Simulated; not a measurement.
# Ti2CO2 MXene bilayer, AB: dipole of the cell against applied field, fitted and tested on a withheld row

System: Ti2CO2 MXene bilayer, AB, 4 O, 4 Ti and 2 C in the cell. Cell as run: a = 3.014, b = 3.014, c = 29.877 Å, angles 90.0, 90.0, 120.0°, 10 atoms. From the study “Ti2CO2 MXene bilayer (AB) in a perpendicular field”.

Method: plane-wave DFT, PBE-D4, built-in PAW; response to a field along the normal, atoms held. The program's warnings: xc potential rough in thin density. Semilocal functionals give gaps that are too small, and excitons are not included.

Computed values, one withheld:

```
applied field (V/Å)  dipole of the cell (e·Å)
              -0.25                   -0.1312
              -0.03                   -0.0155
                  0                    0.0000
               0.03                    0.0155
               0.15                    0.0781
               0.25                         ?
```

Fit the rows given and predict the dipole of the cell at applied field = 0.25 V/Å.

**Law.** In a weak field the induced dipole is proportional to the field, so the points should lie on a straight line whose intercept is the permanent dipole. In symbols, p = c0 + c1 F, with dipole of the cell in e·Å.

**Fit.** Least squares on 5 rows: the means are -0.02 for F and -0.01062 for the value; the sums about the means are Sxx = 0.0848 and Sxy = 0.044383. So c1 = Sxy/Sxx = 0.523384 and c0 = -0.01062 − c1 × (-0.02) = -1.5231e-4.

| applied field (V/Å) | computed | fit | computed − fit |
| --- | --- | --- | --- |
| -0.25 | -0.1312 | -0.13100 | -0.00020 |
| -0.03 | -0.0155 | -0.01585 | 0.00035 |
| 0 | 0.0000 | -0.00015 | 0.00015 |
| 0.03 | 0.0155 | 0.01555 | -0.00005 |
| 0.15 | 0.0781 | 0.07836 | -0.00026 |

The slope, 0.523 e Å²/V, is the response of the cell; times 14.40 eV Å it is a polarisability volume α of 7.54 Å³. Over the cell's area of 7.868 Å², 4πα/A = 12 Å, which in a slab model is d (1 − 1/ε).

**Prediction.** At applied field = 0.25 V/Å the law predicts 0.13069 e·Å. The computed value is 0.1312 e·Å, 0.00051 above the prediction (0.4 % of it). The row lies beyond the fitted rows, so this is an extrapolation. The miss is 2.2 times the rms residual of the fit, 0.00023.

Measured cost of this study's runs, whether or not they are used above (PBE-D4, Ti2CO2, 10 atoms, k-mesh 18×18×1, cutoff 420 eV), all on 8 threads of Arm Neoverse N1, shared host:

| run | runs | wall time |
| --- | --- | --- |
| SCF, bands and DOS | 2 | 44 to 50 s each |
| SCF and bands | 4 | 27 to 29 s each |

[Logs are printed without paths, hosts, clocks, repeated set-up lines and the standing remarks that a program may print on its own settings, such as how far it seeks lower states.]

[Hosts, paths, dates, database ids (printed as entryN), source tags and the programs' standing remarks are cut or masked in the printed files.]

[Maps of the electrostatic potential energy from the program leave out the sawtooth potential of an applied field or a dipole correction, so their vacuum need not be flat; planar profiles and work functions include it.]
